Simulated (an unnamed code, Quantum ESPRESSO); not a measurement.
# GaN (111), zinc blende: biaxial strain and the free axis

A thin film takes the in-plane lattice of its substrate and is free along the normal. How do the free axis and the stress follow the misfit? The strained cell has c along the film normal; unstrained it is a = 3.1817 Å, b = 3.1817 Å, c = 7.7935 Å, α = 90.00°, β = 90.00°, γ = 120.00°, with 6 atoms.

Calculated with Quantum ESPRESSO 7.5, PBEsol, PseudoDojo 0.4.1 norm-conserving potentials, cutoff 1170 eV, Fermi–Dirac smearing 0.02 eV, k-mesh 10×10×4, no spin polarisation, no spin-orbit coupling.

Relaxed positions at 0 %:

```
atom       x       y       z
  Ga  0.0000  0.0000  0.0000
  Ga  0.3333  0.6667  0.3333
  Ga  0.6667  0.3333  0.6667
   N  0.0000  0.0000  0.7500
   N  0.3333  0.6667  0.0833
   N  0.6667  0.3333  0.4167
```

```csv
ε∥ (%),a (Å),c (Å),ε⊥ (%),"σ (GPa, tension positive)"
−3,3.0862,7.9036,1.412,−14.54
−2,3.1181,7.8656,0.926,−9.37
−1,3.1499,7.8288,0.453,−4.53
0,3.1817,7.7935,0.000,0.00
2,3.2453,7.7256,−0.871,8.10
3,3.2771,7.6936,−1.282,11.66
```

**Question.** A film of this kind shows the reflection with d = c/3 at 2θ = 34.656° (Cu Kα1, λ = 1.5406 Å). What are its in-plane strain and stress?

Least squares with y = y0 + y1 ε + y2 ε² (ε in %) gives ε⊥ = −0.002 + (−0.4490) ε + (0.0074) ε² and σ = 0.00 + (4.367) ε + (−0.160) ε² GPa. The linear terms put the ratio of free to applied strain at −0.449 and the biaxial modulus at 437 GPa.

Bragg's law gives c = 3λ/(2 sin θ) = 7.7588 Å, so ε⊥ = −0.445 %. Solving the quadratic for the root near zero gives ε∥ = 1.00 % and σ = 4.22 GPa. The run was made at +1 % and its stress is 4.21 GPa.

The negative ε² term means that the crystal stiffens in compression and softens in tension.

The same fit over all rows at other levels or in other programs gives the strain ratio = −0.450 with PBEsol (Quantum ESPRESSO, GBRV) and −0.445 with PBEsol (unnamed code).

Measured cost of this study's runs, whether or not they are used above (PBEsol, GaN), on shared hosts:

| program | run | atoms | k-mesh | cutoff | hardware | runs | wall time |
| --- | --- | --- | --- | --- | --- | --- | --- |
| unnamed code | cell relaxation | 2 | 11×11×11 | 600 eV | 8 threads of Arm Neoverse V1 | 1 | 3.2 s |
| unnamed code | cell relaxation and bands | 6 | 10×10×4 | 600 eV | 8 threads of Arm Neoverse V1 | 7 | 12 to 19 s each |

[Logs are printed without paths, hosts, clocks, repeated set-up lines and the standing remarks that a program may print on its own settings, such as how far it seeks lower states.]
